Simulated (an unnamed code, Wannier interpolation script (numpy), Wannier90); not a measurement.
# free-standing square Cu monolayer, spacing 2.904 A: spin Hall conductivity from Wannier functions

Aim: the intrinsic spin Hall conductivity of free-standing square Cu monolayer, spacing 2.904 A and its change with filling.

Method: PBE, plane waves, spinors with spin–orbit coupling; Wannier interpolation on the unnamed code's states.

## (1) Set-up

The cell holds 1 atom: 1 Cu. Its edges and angles: a = 2.904 Å, b = 2.904 Å, c = 14.000 Å, α = 90.0°, β = 90.0°, γ = 90.0°. model lattice. Vacuum lies along c.

 

## (2) Self-consistent run

Anomalous and spin Hall currents need spin–orbit coupling here, so the states are spinors from the start. The run fixes the density and the energy scale for the windows of the Wannier step. With the coupling on, the direction of the moments lowers the symmetry and decides which components may be finite. A path through the zone is solved too, as a test for the model.

Starting order: parallel moments, majority spin along (0.00, 0.00, 1.00).

Contents of input.yaml:

```yaml
crystal:
  lattice:
    - [2.904, 0.0, 0.0]
    - [0.0, 2.904, 0.0]
    - [0.0, 0.0, 14.0]
  atoms:
    - { symbol: Cu, position: [0.0, 0.0, 0.5], spin: 0.5, spin_axis: [0.0, 0.0, 1.0] }
kpoints:
  mp_grid: { grid: [7, 7, 1] }
  band_path:
    path: [[0.0, 0.0, 0.0], [0.0, 0.5, 0.0], [0.5, 0.5, 0.0], [0.0, 0.0, 0.0]]
    npoints: 15
scf:
  occupations: { method: fermi_dirac, width: 0.05 }
  n_extra_bands: 9
  max_iter: 120
hamiltonian:
  xc: pbe
  pseudopotentials: { kind: nc_fr }
magnetization:
  noncollinear: true
  spin_orbit: true
basis:
  ecutwfc: 1000.0
output:
  write_bands: true
  eigenvalues: true
checkpoint:
  write: ck
```

Started as:

```sh
$ dft run input.yaml --threads 2 --pin off --max-ram 6144MiB --backend cpu --events-out ev --progress --plain --runs-dir out
```

Numbers of over 12 decimals in the logs are rounded to 6 here.

What it wrote:

```text
Warning: basis.ecutwfc = 1000 eV is below the records' recommended 1251.723767 eV, and the density's cutoff is lower with it unless basis.ecutrho_ratio is high enough to keep the records' density cutoff: compare with a run at a higher cutoff
scf.n_extra_bands = 9 over 19 filled bands (N_el = 19.0): the run solves 28 bands
Engine: dft, aarch64-unknown-linux-gnu
Pseudopotentials: kind: nc_fr
Pseudopotential: Cu, nc_fr, valence charge 19, recommended cutoff 1251.723767 eV (normal), Cu.nc_fr.paw (PseudoDojo's, or run here from an input of PseudoDojo's: the run reads no file of this project's for it)
Functional definition: PBE
  parameter kappa = 0.804
  parameter beta = 0.066725
  exchange = pbe_x(kappa = kappa, mu = beta*pi^2/3)
  correlation = pbe_c(beta = beta)
Crystal: 1 atoms, lattice volume = 118.065 Å³
Basis set: ecut = 1000 eV, 8521 PW (Γ)
Bands: 28, of which v1, the nominal top of the filled ones, is band 19 counted from 1 (18 counted from 0)
Symmetry: 8 space group operations + 8 with time reversal
Magnetic group: BNS 123.345 (UNI 1005), of the structure as read, at distance tolerance 4.9e-5 Å
k-points: 10 of 49 (time reversal used)
Projection manifold: j_resolved (fully-relativistic pseudo-atomic orbitals)
Non-local potential: Cu, projectors of the file, l = 0: 2, l = 1: 4, l = 2: 4
Initial density: superposition of atomic densities (neutral atoms: chi_scale 0, normalization atom)
Starting moments: Σ|m| = 0.5 μB on 1 of 1 site
Initial wavefunctions: pseudopotential atomic-orbital guess
Functional: x = pbe(κ = 0.804, μ = 0.219515), c = pbe(β = 0.066725)
SCF iter   1: F=—  HF=-5156.195992 eV  |F-HF|=—  |Δ(HF+E_count)|=         —  Δρ=3.69e-2  dr2=1.13e0  dr2_m=2.61e-1  ethr=3.10e-3  |M|=7.26e-2 ∫|m|=1.46e-1 μB  |m|>n=1.4e-1 m-floor=1.4e-1 τ_xc=0.0e0 mc-row=1.4e-1  β_m=0.30  ⟨swp⟩=8.5  Hψ=1716  notcnv=0  defer=9
preconditioner: auto → none  [metal: Δε(μ)=0.144 eV  Ē_g=6.324 eV  σ=0.050 eV  W_gap=0.45  n_scr=8 (ndim 8)  ℏωp=11.3 eV  f_vac=0.727  D(μ)=0.90/eV (n_scr^D=4)  sad-step TF]
SCF iter   2: F=—  HF=-5156.031583 eV  |F-HF|=—  |Δ(HF+E_count)|=   1.64e-1  Δρ=2.68e-2  dr2=3.43e-2  dr2_m=1.95e-1  ethr=3.10e-3  |M|=1.58e-2 ∫|m|=6.83e-2 μB  |m|>n=1.2e-1 m-floor=1.3e-1 τ_xc=2.8e-5 mc-row=1.3e-1  β_m=0.30  ⟨swp⟩=2.1  Hψ=495  notcnv=0  defer=19
SCF iter   3: F=—  HF=-5156.044282 eV  |F-HF|=—  |Δ(HF+E_count)|=   1.27e-2  Δρ=1.96e-2  dr2=1.48e-2  dr2_m=1.04e-1  ethr=1.81e-4  |M|=1.19e-2 ∫|m|=5.44e-2 μB  |m|>n=1.1e-1 m-floor=1.1e-1 τ_xc=1.7e-5 mc-row=1.1e-1  β_m=0.30  ⟨swp⟩=2.1  Hψ=345  notcnv=0  defer=36
SCF iter   4: F=—  HF=-5156.051652 eV  |F-HF|=—  |Δ(HF+E_count)|=   7.37e-3  Δρ=1.45e-2  dr2=2.13e-4  dr2_m=5.72e-2  ethr=7.80e-5  |M|=8.02e-3 ∫|m|=4.20e-2 μB  |m|>n=7.8e-3 m-floor=7.9e-3 τ_xc=2.2e-5 mc-row=7.9e-3 uncertified=952  β_m=0.30  ⟨swp⟩=2.9  Hψ=474  notcnv=0  defer=36
SCF iter   5: F=—  HF=-5156.055564 eV  |F-HF|=—  |Δ(HF+E_count)|=   3.91e-3  Δρ=1.08e-2  dr2=5.15e-5  dr2_m=3.13e-2  ethr=1.12e-6  |M|=5.21e-3 ∫|m|=3.32e-2 μB  |m|>n=2.0e-3 m-floor=2.1e-3 τ_xc=5.7e-5 mc-row=2.1e-3 uncertified=4462  β_m=0.30  ⟨swp⟩=2.0  Hψ=380  notcnv=0  defer=36
SCF iter   6: F=—  HF=-5156.057612 eV  |F-HF|=—  |Δ(HF+E_count)|=   2.05e-3  Δρ=7.97e-3  dr2=1.13e-6  dr2_m=1.72e-2  ethr=2.71e-7  |M|=3.22e-3 ∫|m|=2.65e-2 μB  |m|>n=1.7e-3 m-floor=1.7e-3 τ_xc=3.9e-5 mc-row=1.7e-3 uncertified=4846  β_m=0.30  ⟨swp⟩=2.5  Hψ=489  notcnv=0  defer=36
Mixer restart at iter 6: flushing history
spin-set hold released at iteration 6 (site moments contracting): the magnetisation degrees of freedom join the quasi-Newton model from the next iteration; the mixer history was flushed
SCF iter   7: F=—  HF=-5156.058767 eV  |F-HF|=—  |Δ(HF+E_count)|=   1.15e-3  Δρ=5.92e-3  dr2=2.72e-7  dr2_m=9.47e-3  ethr=5.26e-10  |M|=1.85e-3 ∫|m|=2.12e-2 μB  |m|>n=1.6e-3 m-floor=1.6e-3 τ_xc=2.6e-5 mc-row=1.6e-3 uncertified=3234  β_m=0.65  ⟨swp⟩=11.7  Hψ=1456  notcnv=0
SCF iter   8: F=—  HF=-5156.060211 eV  |F-HF|=—  |Δ(HF+E_count)|=   1.44e-3  Δρ=2.18e-4  dr2=1.02e-5  dr2_m=1.29e-5  ethr=5.26e-10  |M|=1.17e-3 ∫|m|=3.39e-3 μB  |m|>n=1.2e-3 m-floor=1.2e-3 τ_xc=7.6e-6 mc-row=1.2e-3 uncertified=4  β_m=0.80  ⟨swp⟩=8.2  Hψ=1397  notcnv=0
SCF iter   9: F=—  HF=-5156.060233 eV  |F-HF|=—  |Δ(HF+E_count)|=   2.19e-5  Δρ=2.86e-4  dr2=6.34e-5  dr2_m=2.13e-6  ethr=1.43e-9  |M|=5.22e-4 ∫|m|=1.51e-3 μB  |m|>n=1.2e-3 m-floor=1.2e-3 τ_xc=1.4e-6 mc-row=1.2e-3  β_m=0.60  ⟨swp⟩=3.4  Hψ=745  notcnv=0  recentre
SCF iter  10: F=—  HF=-5156.060220 eV  |F-HF|=—  |Δ(HF+E_count)|=   1.29e-5  Δρ=8.47e-5  dr2=2.04e-6  dr2_m=1.94e-6  ethr=1.43e-9  |M|=5.42e-4 ∫|m|=1.48e-3 μB  |m|>n=1.2e-3 m-floor=1.2e-3 τ_xc=4.1e-6 mc-row=1.2e-3  β_m=0.72  ⟨swp⟩=3.4  Hψ=584  notcnv=0
SCF iter  11: F=—  HF=-5156.060222 eV  |F-HF|=—  |Δ(HF+E_count)|=   2.13e-6  Δρ=9.72e-6  dr2=1.24e-10  dr2_m=2.59e-8  ethr=5.26e-10  |M|=6.31e-5 ∫|m|=1.57e-4 μB  |m|>n=1.2e-3 m-floor=1.2e-3 τ_xc=1.3e-6 mc-row=1.2e-3  β_m=0.86  ⟨swp⟩=3.2  Hψ=1063  notcnv=0
SCF iter  12: F=—  HF=-5156.060222 eV  |F-HF|=—  |Δ(HF+E_count)|=   3.45e-8  Δρ=3.96e-7  dr2=1.11e-11  dr2_m=4.49e-11  ethr=1.00e-12  |M|=4.31e-7 ∫|m|=2.10e-6 μB  |m|>n=1.2e-3 m-floor=1.2e-3 τ_xc=4.2e-9 mc-row=1.2e-3  β_m=0.91  ⟨swp⟩=5.5  Hψ=1022  notcnv=0
SCF iter  13: F=-5156.060222 eV  HF=-5156.060222 eV  |F-HF|=1.82e-12  |Δ(HF+E_count)|=  1.82e-12  Δρ=8.46e-8  dr2=2.16e-13  dr2_m=2.02e-12  ethr=1.00e-12  |M|=4.58e-7 ∫|m|=1.37e-6 μB  |m|>n=1.2e-3 m-floor=1.2e-3 τ_xc=3.2e-10 mc-row=1.2e-3  ⟨swp⟩=3.0  Hψ=692  notcnv=0
WARN: the starting moments were not kept: the SCF closed with an absolute magnetisation of 1.3e-6 μB, where they sum to 0.5 μB in size (1 site). That is at most 0.1 of that sum. Measured as dr2_m measures the in/out step, that magnetisation stands 8.0e-13 eV from none, at or under the dr2_threshold of 1.0e-7 eV: it is no larger than a step whose dr2_m would equal this threshold. The system may hold no moment; this SC [...]
SCF 1 converged in 13 iterations: F = -5156.060222 eV  dr2 = 2.16e-13
NSCF: frozen V_eff on 46 k-points
SCF converged after 13 iterations
Magnetization: |M| = 0.0000 μB,  M = (+0.0000, -0.0000, +0.0000) μB
Absolute magnetization: 0.0000 μB (∫|m|)
  site 0: m = (-0.0000, -0.0000, +0.0000) μB, |m| = 0.0000 μB  (R = 1.20 Å)
Free energy (F): -5156.060222 eV
Harris-Foulkes:  -5156.060222 eV  (|F-HF|=1.82e-12)
Internal energy: -5156.057132 eV  (E = F + TS)
E sigma→0 (E₀):  -5156.058677 eV
Entropy (-TS):   -0.003090 eV (-3.090 meV/atom)
Fermi energy:    -2.628105 eV
--- Per-component energies (eV) ---
  E_band       = -695.367383
  E_kinetic    = 2374.451813
  E_local      = -12520.886566  (includes V_loc(G=0)·N_el)
  E_nonlocal   = -913.745984
  E_hartree    = 5509.192556
  E_xc         = -632.737366
  E_vxc        = -653.571716  (∫ρ·V_xc dr)
  E_ewald      = 1027.668415
  E_smearing   = -0.003090  (= −TS)
  E_closure    = -0.000000  (closes the sum)
  Σ components = -5156.060222   (vs F -5156.060222, Δ=0.00e0)
--- Band table (eV; the first three rows and the last of 10) ---
  k-point 0: bands = [... 15 lower, -3.4364, -3.4232, -3.4232, -3.2887, -3.2887, -0.7274, -0.7274, 1.8672, ... 5 higher]
  k-point 1: bands = [... 15 lower, -3.5278, -3.4483, -3.4483, -3.3337, -3.3337, -0.2845, -0.2845, 2.2239, ... 5 higher]
  k-point 2: bands = [... 15 lower, -3.5915, -3.5238, -3.5238, -3.3418, -3.3418, 0.9025, 0.9025, 3.2961, ... 5 higher]
  k-point 9: bands = [... 15 lower, -3.4038, -3.2509, -3.2509, 0.7763, 0.7763, 2.7178, 2.7178, 4.5370, ... 5 higher]
```

Wall time 44 s (2 threads of Arm Neoverse V1, shared host); peak memory 0.85 GiB; 87 s of CPU time.

Reading the cycles: dr2 is the Hartree energy of the density residual (eV), the measure of convergence; HF is the Harris–Foulkes estimate of the energy, which meets the free energy F at convergence.

Numbers from this step:

* Fermi energy: -2.628 eV
* magnetization: 0 μB

The spin moment about the atom, smooth weight 0.5 Å wide vanishes on all atoms.

The moments are lost.

The cutoff lies under the one recommended for these potentials, to save time; total energies need not be converged at it.

## (3) Wannier functions

Hall sums need up to millions of k-points, far too many to solve directly. Wannier functions carry the Hamiltonian from a coarse mesh to any point. States in the frozen window are kept exactly on the mesh, and the wide outer window gives the s and p orbitals states to project on.

Trial orbitals: Cu 4s, Cu 4p and Cu 3d (18 spinor functions). The windows are counted from the Fermi energy of the run before: outer to 38.0 eV above it, frozen to 3.0 eV.

input.yaml, the sections that differ from step 2:

```yaml
kpoints:
  mp_grid: { grid: [7, 7, 1] }
checkpoint:
  read: ck
  post_process_only: true
output:
  wannier:
    kmesh: [5, 5, 1]
    projections:
      - { species: Cu, l: s, shell: 4 }
      - { species: Cu, l: p, shell: 4 }
      - { species: Cu, l: d, shell: 3 }
    seedname: w
    disentanglement: { window: [-6.25, 35.37], frozen_window: [-6.25, 0.37] }
# crystal, scf, hamiltonian, magnetization, basis: as in step 2
```

What it wrote:

```text
[...]
Cu: the file doesn't list 4p, so it is added from the neutral free atom
[...]
Crystal: 1 atoms, lattice volume = 118.065 Å³
Basis set: ecut = 1000 eV, 8521 PW (Γ)
Bands: 28, of which v1, the nominal top of the filled ones, is band 19 counted from 1 (18 counted from 0)
Symmetry: 8 space group operations + 8 with time reversal
[...]
k-points: 10 of 49 (time reversal used)
Projection manifold: j_resolved (fully-relativistic pseudo-atomic orbitals)
[...]
Stability of the state it starts from, as read at its close in the noncollinear treatment: not read negative (Ritz values of 1 − χ₀K, real part plus size of imaginary part, from 0.64 to 0.72, by its mixing steps under the symmetry group of the SCF that read it)
Starting moments: Σ|m| = 0.5 μB on 1 of 1 site; this step starts from the density that it was given
[...]
NSCF: frozen V_eff on 10 k-points
SCF 1: post-processed at a frozen density
[...]
the Wannier pass solved 9 of the 25 points of its mesh, and has the states at the others by symmetry: states obtained by the crystal's operations at points that were solved too leave a residual of 3.27e-13 eV (read by the count's bands and the next), within 1.11e-5 eV
[...]
post-processed at a frozen density (a non-self-consistent diagonalisation pass)
Frozen density: held to its close (this run's Kohn–Sham map moves it by 1.077 times the closing residual that it is held to, a close tighter than 2.5e-8 e/Å³ being held as that figure; up to 4 times is held)
Magnetization: |M| = 0.0000 μB,  M = (+0.0000, +0.0000, +0.0000) μB
Absolute magnetization: 0.0000 μB (∫|m|)
  site 0: m = (-0.0000, +0.0000, +0.0000) μB, |m| = 0.0000 μB  (R = 1.20 Å)
Free energy (F): -5156.060222 eV
[...]
Internal energy: -5156.057132 eV  (E = F + TS)
E sigma→0 (E₀):  -5156.058677 eV
Entropy (-TS):   -0.003090 eV (-3.090 meV/atom)
Fermi energy:    -2.628105 eV
[...]
--- Band table (eV; the first three rows and the last of 10) ---
  k-point 0: bands = [... 15 lower, -3.4364, -3.4232, -3.4232, -3.2887, -3.2887, -0.7274, -0.7274, 1.8672, ... 5 higher]
  k-point 1: bands = [... 15 lower, -3.5278, -3.4483, -3.4483, -3.3337, -3.3337, -0.2845, -0.2845, 2.2239, ... 5 higher]
  k-point 2: bands = [... 15 lower, -3.5915, -3.5238, -3.5238, -3.3418, -3.3418, 0.9025, 0.9025, 3.2961, ... 5 higher]
  k-point 9: bands = [... 15 lower, -3.4038, -3.2509, -3.2509, 0.7763, 0.7763, 2.7178, 2.7178, 4.5370, ... 5 higher]
```

Wall time 4.9 min (2 threads); peak memory 2 GiB.

The run wrote the overlaps, projections and energies for the next step.

(Continued in part 2 of 2.)

[Logs and program files are shortened in this print: banners, set-up blocks, solver, clock and traceback lines can be left out without a mark of their own.]

[Logs are printed without paths, hosts, clocks, repeated set-up lines and the standing remarks that a program may print on its own settings, such as how far it seeks lower states.]

[Hosts, paths, dates, database ids (printed as entryN), source tags and the programs' standing remarks are cut or masked in the printed files.]

[Where a cell is said to come from a database of computed structures, the database is the Materials Project.]

[Lattice constants of own cells that a recipe calls measured were typed without a cited source.]

[This study's Quantum ESPRESSO runs used version 7.5.]
